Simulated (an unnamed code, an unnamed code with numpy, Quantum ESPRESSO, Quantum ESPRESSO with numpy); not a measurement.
# KScSe2 (invented, CuAu-ordered zincblende type): band edges in two programs, part 3 of 4

Aim: do two plane-wave programs agree on the gap, masses and deformation potentials of KScSe2 (invented, CuAu-ordered zincblende type)?

Quantum ESPRESSO 7.5 and the unnamed code; DFT PBE, scalar-relativistic, plane waves, SG15 norm-conserving pseudopotentials (the session's first sound run).

So far, gap on the ground-state mesh (eV): step 2 (ground state, Quantum ESPRESSO) 2.28.

### 5. Transport from the interpolated bands, Quantum ESPRESSO

The bands are interpolated by star functions and summed on a fine mesh. With rigid bands and one relaxation time τ, the Seebeck coefficient is free of τ and the conductivities scale with it.

This step: DFT PBE, scalar-relativistic, plane waves, SG15 norm-conserving pseudopotentials (Quantum ESPRESSO with numpy post-processing).

This step gave:

| Quantity | Value |
| --- | --- |
| hole density-of-states mass at 300 K | 12 m_e, all valleys |
| electron density-of-states mass at 300 K | 8.04 m_e, all valleys; rough where light |
| gap used | 2.277 eV |

Mean of the diagonal. Seebeck coefficient against n-type doping:

| n-type doping (cm^-3) | 300 K (μV/K) | 600 K (μV/K) | 900 K (μV/K) |
| --- | --- | --- | --- |
| 1.0e17 | -931 | -975 | -1004 |
| 1.0e18 | -733 | -776 | -806 |
| 3.0e18 | -638 | -682 | -711 |
| 1.0e19 | -534 | -578 | -608 |
| 3.0e19 | -440 | -483 | -513 |
| 1.0e20 | -335 | -379 | -409 |
| 3.0e20 | -238 | -283 | -314 |
| 1.0e21 | -129 | -176 | -210 |

Mean of the diagonal. Table of Seebeck coefficient by p-type doping:

| p-type doping (cm^-3) | 300 K (μV/K) | 600 K (μV/K) | 900 K (μV/K) |
| --- | --- | --- | --- |
| 1.0e17 | 978 | 1053 | 1074 |
| 1.0e18 | 779 | 855 | 876 |
| 3.0e18 | 685 | 760 | 781 |
| 1.0e19 | 581 | 656 | 677 |
| 3.0e19 | 487 | 562 | 582 |
| 1.0e20 | 383 | 458 | 478 |
| 3.0e20 | 290 | 364 | 383 |
| 1.0e21 | 192 | 260 | 278 |

Settings: bands on 14×14×8 points, 1169 star functions (5 a point), sums on 81×81×48; no shift of the gap.

### 6. Deformation potentials, Quantum ESPRESSO

Levels of different cells share no zero. Differences between bands need none; single edges are taken against the potential at the nuclei and a deep semicore band.

This step gave:

```yaml
modulus_for_uniform_scaling_voigt: 26.1 GPa
conduction_volume_potential: 1.893 eV, from the deepest semicore band
valence_volume_potential: 2.325 eV, from the deepest semicore band
longitudinal_constants: 39.8, 39.8, 46 GPa, along x, y and z of the run's Cartesian frame, ions relaxed
effective_acoustic_potentials: 1.98, 3.65 eV, electrons and holes, as the scattering model takes them: the volume part, with a shear part where a uniaxial potential or b and d were obtained; below cubic symmetry the r.m.s. over the strain directions that were run, each counted once
bulk_modulus: 25.2 GPa
volume_deformation_potential_of_the_gap: -0.432 eV, dE_gap/dlnV
pressure_coefficient_of_the_gap: 7.4 meV/GPa
```

Central differences at +-0.01; hydro per unit volume strain; mean over a degenerate set; potential at the nuclei: smooth potential under a Gaussian of 0.2 Å, mean over atoms; neither reference gives absolute potentials. Deformation, by row:

| strain | band | point | kx (Å⁻¹) | ky (Å⁻¹) | kz (Å⁻¹) | dE/d(strain), from the electrostatic potential at the nuclei (eV) | the same from the deepest semicore band (eV) | lowest branch less the mean (eV) | highest branch less the mean (eV) |
| --- | --- | --- | --- | --- | --- | --- | --- | --- | --- |
| hydro | conduction | A | -0.728 | -0.728 | -0.411 | 1.306 | 1.893 | 0 | 0 |
| hydro | conduction | Z | 0 | 0 | -0.411 | 0.735 | 1.322 | - | - |
| hydro | valence | Γ | 0 | 0 | 0 | 1.738 | 2.325 | 0 | 0 |
| xx | conduction | A | -0.728 | -0.728 | -0.411 | 0.621 | 1.68 | -0.527 | 0.527 |
| xx | conduction | Z | 0 | 0 | -0.411 | 0.25 | 1.309 | - | - |
| xx | valence | Γ | 0 | 0 | 0 | 0.573 | 1.632 | -3.398 | 3.398 |
| zz | conduction | A | -0.728 | -0.728 | -0.411 | 2.696 | 2.183 | 0 | 0 |
| zz | conduction | Z | 0 | 0 | -0.411 | 1.821 | 1.309 | - | - |
| zz | valence | Γ | 0 | 0 | 0 | 4.043 | 3.531 | 0 | 0 |

One per cent more volume, by uniform scaling, moves the gap of 2.28 eV by -4 meV.

### 7. Bands over the whole zone, the unnamed code

This step: DFT PBE, scalar-relativistic, plane waves, PAW; PAW set soft_1 (unnamed code).

Input file input.yaml:

```yaml
crystal:
  lattice:
    - [4.312750582, 0.0, 0.0]
    - [0.0, 4.312750582, 0.0]
    - [0.0, 0.0, 7.646644266]
  atoms:
    - { symbol: K, position: [0.0, 0.0, 0.0] }
    - { symbol: Sc, position: [0.5, 0.5, 0.5] }
    - { symbol: Se, position: [0.0, 0.5, 0.3117783122] }
    - { symbol: Se, position: [0.5, 0.0, 0.6882216878] }
kpoints:
  mp_grid: { grid: [6, 6, 4] }
  band_path:
    path:
      - [[0.0, 0.0, 0.0], [0.0, 0.5, 0.0], [0.5, 0.5, 0.0], [0.0, 0.0, 0.0], [0.0, 0.0, 0.5], [0.0, 0.5, 0.5], [0.5, 0.5, 0.5], [0.0, 0.0, 0.5]]
      - [[0.0, 0.5, 0.0], [0.0, 0.5, 0.5]]
      - [[0.5, 0.5, 0.0], [0.5, 0.5, 0.5]]
    npoints: 8
hamiltonian:
  xc: pbe
  pseudopotentials: { kind: paw, paw: { folder: soft_1 } }
scf:
  occupations: { method: gaussian, width: 0.01 }
  n_extra_bands: 10
output:
  eigenvalues: true
  boltztrap: { nscf_kmesh: [14, 14, 8] }
checkpoint:
  read: start.run
  write: ck
  compress: false
  write_wavefunctions: false
  write_every: 100000
```

Started as:

```
$ dft run input.yaml --threads 4 --pin off --max-ram 9216MiB --backend cpu --events-out ev --progress --plain --runs-dir out
```

Numbers of over 12 decimals in the logs are rounded to 6 here.

The program printed:

```text
Warning: checkpoint.read: basis.xc_grid differs: saved 2, current 1 (points along each axis for each point of the dense box; where the key is left out runs that use forces, runs that use the stress, dielectric runs by a finite field, finite-displacement phonons, runs of phonons.displacement_patterns under a GGA or a meta-GGA, phonons by method: dfpt, dielectric runs by the response, runs on support functions, runs on [...]
[...]
--- Band table (eV; the first three rows and the last of 30) ---
  k-point 0: bands = [... 22 lower, 2.0373, 2.1210, 3.2933, 3.2933, 6.0198, 6.1317, 6.1897, 6.7877, ... 6 higher]
  k-point 1: bands = [... 22 lower, 2.0395, 2.0395, 3.2863, 3.2863, 5.9660, 6.1901, 6.2804, 7.1152, ... 6 higher]
  k-point 2: bands = [... 22 lower, 2.0418, 2.0418, 3.2793, 3.2793, 5.9329, 6.1905, 6.4281, 7.6662, ... 6 higher]
  k-point 29: bands = [... 22 lower, 1.8146, 2.5733, 2.5733, 2.7810, 5.5788, 5.5788, 6.2315, 6.3182, ... 6 higher]
[key lines of the parts left out:]
SCF converged after 2 iterations
Free energy (F): -14617.428935 eV
Fermi energy:    4.436033 eV
```

Run time: 21 s. Hardware: 4 threads of Arm Neoverse V2, shared host; peak memory 0.73 GiB; 83 s of CPU time.

This step gave:

* free energy: -14617.4289 eV
* energy per atom: -3654.3572 eV
* volume per atom: 35.56 Å³/atom
* gap on the ground-state mesh: 2.285 eV
* direct gap on the ground-state mesh: 2.516 eV

The electronic bands at the labelled points (eV, zero at the Fermi level of the run; v1 is the highest filled band, c1 the lowest empty one):

| point | v4 | v3 | v2 | v1 | c1 | c2 | c3 | c4 |
| --- | --- | --- | --- | --- | --- | --- | --- | --- |
| Γ | -2.40 | -2.31 | -1.14 | -1.14 | 1.58 | 1.70 | 1.75 | 2.35 |
| halfway | -2.34 | -2.30 | -1.75 | -1.17 | 1.54 | 1.90 | 2.14 | 2.72 |
| X | -2.46 | -2.29 | -1.90 | -1.20 | 1.58 | 2.16 | 2.21 | 2.37 |
| halfway | -2.49 | -2.19 | -1.91 | -1.37 | 1.45 | 1.53 | 1.84 | 2.36 |
| M | -2.52 | -1.87 | -1.87 | -1.37 | 1.15 | 1.15 | 1.76 | 2.10 |
| halfway | -2.53 | -2.14 | -2.10 | -1.32 | 1.39 | 1.81 | 1.96 | 2.70 |
| Γ | -2.40 | -2.31 | -1.14 | -1.14 | 1.58 | 1.70 | 1.75 | 2.35 |
| halfway | -2.40 | -2.40 | -1.15 | -1.15 | 1.53 | 1.75 | 1.84 | 2.68 |
| Z | -2.39 | -2.39 | -1.16 | -1.16 | 1.50 | 1.75 | 1.99 | 3.23 |
| halfway | -2.48 | -2.34 | -1.61 | -1.18 | 1.52 | 1.91 | 2.40 | 2.59 |
| R | -2.42 | -2.29 | -1.64 | -1.21 | 1.59 | 2.20 | 2.20 | 2.52 |
| halfway | -2.54 | -2.17 | -1.86 | -1.47 | 1.47 | 1.54 | 1.80 | 2.50 |
| A | -2.62 | -1.86 | -1.86 | -1.66 | 1.14 | 1.14 | 1.79 | 1.88 |
| halfway | -2.51 | -2.27 | -1.90 | -1.40 | 1.43 | 1.85 | 2.00 | 2.70 |
| Z | -2.39 | -2.39 | -1.16 | -1.16 | 1.50 | 1.75 | 1.99 | 3.23 |
| jump to X | -2.46 | -2.29 | -1.90 | -1.20 | 1.58 | 2.16 | 2.21 | 2.37 |
| halfway | -2.44 | -2.29 | -1.76 | -1.20 | 1.59 | 2.18 | 2.21 | 2.43 |
| R | -2.42 | -2.29 | -1.64 | -1.21 | 1.59 | 2.20 | 2.20 | 2.52 |
| jump to M | -2.52 | -1.87 | -1.87 | -1.37 | 1.15 | 1.15 | 1.76 | 2.10 |
| halfway | -2.57 | -1.86 | -1.86 | -1.51 | 1.14 | 1.14 | 1.77 | 1.99 |
| A | -2.62 | -1.86 | -1.86 | -1.66 | 1.14 | 1.14 | 1.79 | 1.88 |

The path shows an indirect gap of 2.29 eV (valence top at Γ, conduction bottom at A). The least direct gap is 2.52 eV.

### 8. Effective masses, the unnamed code

input.yaml, the sections that differ from step 7:

```yaml
kpoints:
  mp_grid: { grid: [6, 6, 4] }
output:
  eigenvalues: true
  eigenstates:
    kpoints:
      - [-0.5, -0.5, -0.5]
      - [-0.494508835, -0.5, -0.5]
      - [-0.5, -0.494508835, -0.5]
      - [-0.5, -0.5, -0.49026399]
      - [-0.49611716, -0.49611716, -0.5]
      - [-0.49611716, -0.50388284, -0.5]
      - [-0.49611716, -0.5, -0.493115601]
      - [-0.49611716, -0.5, -0.506884399]
      [... 204 more points cut here ...]
# crystal, hamiltonian, scf, checkpoint: as in step 7
```

The program printed:

```text
[...]
Crystal: 4 atoms, lattice volume = 142.226 Å³
Basis set: ecut = 420 eV, 2793 PW (Γ)
Bands: 36, of which v1, the nominal top of the filled ones, is band 26 counted from 1 (25 counted from 0)
Symmetry: 8 space group operations
[...]
k-points: 30 of 144 (time reversal used)
[...]
--- Band table (eV; the first three rows and the last of 30) ---
  k-point 0: bands = [... 22 lower, 2.0373, 2.1210, 3.2933, 3.2933, 6.0198, 6.1317, 6.1897, 6.7877, ... 6 higher]
  k-point 1: bands = [... 22 lower, 2.0395, 2.0395, 3.2863, 3.2863, 5.9660, 6.1901, 6.2804, 7.1152, ... 6 higher]
  k-point 2: bands = [... 22 lower, 2.0418, 2.0418, 3.2793, 3.2793, 5.9329, 6.1905, 6.4281, 7.6662, ... 6 higher]
  k-point 29: bands = [... 22 lower, 1.8146, 2.5733, 2.5733, 2.7810, 5.5788, 5.5788, 6.2315, 6.3182, ... 6 higher]
[key lines of the parts left out:]
SCF converged after 2 iterations
Free energy (F): -14617.428935 eV
Fermi energy:    4.436033 eV
```

Run time: 22 s. Hardware: 4 threads; peak memory 0.78 GiB.

Numbers from this step:

```
gap                             : 2.285 eV
least direct gap at the extrema : 2.516 eV
```

Principal masses from central differences at 0.008 and 0.03 1/Å; none where several bands meet, where no mass tensor could be fitted or where the gap at the point is too small for a parabola. Band extrema:

| band | point | k1 | k2 | k3 | valleys in the zone | degeneracy | E - E_VBM (eV) | direct gap there (eV) | m1 (m_e) | m2 (m_e) | m3 (m_e) | DOS mass of one valley (m_e) | conductivity mass (m_e) | non-parabolicity (1/eV) |
| --- | --- | --- | --- | --- | --- | --- | --- | --- | --- | --- | --- | --- | --- | --- |
| conduction | A | -0.5 | -0.5 | -0.5 | 1 | 2 | 2.285 | 2.798 | - | - | - | - | - | - |
| conduction | Z | 0 | 0 | -0.5 | 1 | 1 | 2.64 | 2.654 | 3.25 | 3.25 | 4.97 | 3.75 | 3.68 | - |
| valence | Γ | 0 | 0 | 0 | 1 | 2 | 0 | 2.727 | - | - | - | - | - | - |
| valence | M | -0.5 | -0.5 | 0 | 1 | 1 | -0.2283 | 2.516 | 0.981 | 26.8 | 26.8 | 8.89 | 2.74 | - |

Cartesian directions of the cell. Directional masses, by row:

| band | point | branch from the edge | offset from the edge (eV) | m along 100 (m_e) | m along 010 (m_e) | m along 001 (m_e) | m along 110 (m_e) | m along 101 (m_e) | m along 011 (m_e) | m along 111 (m_e) |
| --- | --- | --- | --- | --- | --- | --- | --- | --- | --- | --- |
| conduction | A | 1 | 0 | 4.47 | 4.47 | - | 2.49 | 8.86 | 8.86 | 3.72 |
| conduction | A | 2 | 0 | 1.06 | 1.06 | - | 1.33 | 2.11 | 2.11 | 1.98 |
| conduction | Z | 1 | 0 | 3.26 | 3.26 | 5 | 3.25 | 3.93 | 3.93 | 3.67 |
| valence | Γ | 1 | 0 | 15.3 | 15.3 | 18.7 | 3.2 | 16.8 | 16.8 | 4.42 |
| valence | Γ | 2 | 0 | 0.491 | 0.491 | 18.7 | 0.559 | 0.96 | 0.96 | 0.828 |
| valence | M | 1 | 0 | 26.2 | 26.2 | 0.98 | 26.8 | 1.89 | 1.89 | 2.74 |

The refined gap is 2.285 eV, within a few meV of the value on the ground-state mesh.

### 9. Transport from the interpolated bands, the unnamed code

This step: DFT PBE, scalar-relativistic, plane waves, PAW; PAW set soft_1 (unnamed code with numpy post-processing).

Numbers from this step:

- hole density-of-states mass at 300 K: 11.9 m_e, all valleys
- electron density-of-states mass at 300 K: 7.95 m_e, all valleys; rough where light
- gap used: 2.285 eV

Mean of the diagonal. Table of Seebeck coefficient by n-type doping:

| n-type doping (cm^-3) | 300 K (μV/K) | 600 K (μV/K) | 900 K (μV/K) |
| --- | --- | --- | --- |
| 1.0e17 | -931 | -974 | -1003 |
| 1.0e18 | -733 | -776 | -805 |
| 3.0e18 | -638 | -681 | -711 |
| 1.0e19 | -534 | -577 | -607 |
| 3.0e19 | -439 | -482 | -512 |
| 1.0e20 | -334 | -378 | -408 |
| 3.0e20 | -237 | -282 | -313 |
| 1.0e21 | -128 | -176 | -208 |

Mean of the diagonal. The Seebeck coefficient by p-type doping:

| p-type doping (cm^-3) | 300 K (μV/K) | 600 K (μV/K) | 900 K (μV/K) |
| --- | --- | --- | --- |
| 1.0e17 | 978 | 1054 | 1074 |
| 1.0e18 | 779 | 855 | 876 |
| 3.0e18 | 685 | 761 | 781 |
| 1.0e19 | 581 | 657 | 677 |
| 3.0e19 | 486 | 562 | 583 |
| 1.0e20 | 383 | 459 | 479 |
| 3.0e20 | 290 | 364 | 384 |
| 1.0e21 | 193 | 261 | 278 |

Settings: bands on 14×14×8 points, 1169 star functions (5 a point), sums on 81×81×48; no shift of the gap.

### 10. Deformation potentials, the unnamed code

This step gave:

```yaml
modulus_for_uniform_scaling_voigt: 26 GPa
conduction_volume_potential: 1.857 eV, from the deepest semicore band
valence_volume_potential: 2.315 eV, from the deepest semicore band
longitudinal_constants: 40.2, 40.2, 45.8 GPa, along x, y and z of the run's Cartesian frame, ions relaxed
effective_acoustic_potentials: 1.96, 3.71 eV, electrons and holes, as the scattering model takes them: the volume part, with a shear part where a uniaxial potential or b and d were obtained; below cubic symmetry the r.m.s. over the strain directions that were run, each counted once
bulk_modulus: 25.1 GPa
volume_deformation_potential_of_the_gap: -0.457 eV, dE_gap/dlnV
pressure_coefficient_of_the_gap: 8.5 meV/GPa
```

Central differences at +-0.005; hydro per unit volume strain; mean over a degenerate set; potential at the nuclei: smooth potential under a Gaussian of 0.2 Å, mean over atoms; neither reference gives absolute potentials. Deformation, by row:

| strain | band | point | kx (Å⁻¹) | ky (Å⁻¹) | kz (Å⁻¹) | dE/d(strain), from the electrostatic potential at the nuclei (eV) | the same from the deepest semicore band (eV) | lowest branch less the mean (eV) | highest branch less the mean (eV) |
| --- | --- | --- | --- | --- | --- | --- | --- | --- | --- |
| hydro | conduction | A | -0.728 | -0.728 | -0.411 | 1.12 | 1.857 | 0 | 0 |
| hydro | conduction | Z | 0 | 0 | -0.411 | 0.56 | 1.297 | - | - |
| hydro | valence | Γ | 0 | 0 | 0 | 1.577 | 2.315 | 0 | 0 |
| xx | conduction | A | -0.728 | -0.728 | -0.411 | 0.442 | 1.702 | -0.492 | 0.492 |
| xx | conduction | Z | 0 | 0 | -0.411 | 0.054 | 1.314 | - | - |
| xx | valence | Γ | 0 | 0 | 0 | 0.429 | 1.69 | -3.507 | 3.507 |
| zz | conduction | A | -0.728 | -0.728 | -0.411 | 2.484 | 2.138 | 0 | 0 |
| zz | conduction | Z | 0 | 0 | -0.411 | 1.597 | 1.252 | - | - |
| zz | valence | Γ | 0 | 0 | 0 | 3.869 | 3.523 | 0 | 0 |

One per cent more volume, by uniform scaling, moves the gap of 2.29 eV by -5 meV.

[end of part 3 of 4]

[Launcher and loader lines and one remark on files are left out of these logs.]

[Logs are printed without paths, hosts, clocks, repeated set-up lines and the standing remarks that a program may print on its own settings, such as how far it seeks lower states.]

[Hosts, paths, dates, database ids (printed as entryN), source tags and the programs' standing remarks are cut or masked in the printed files.]
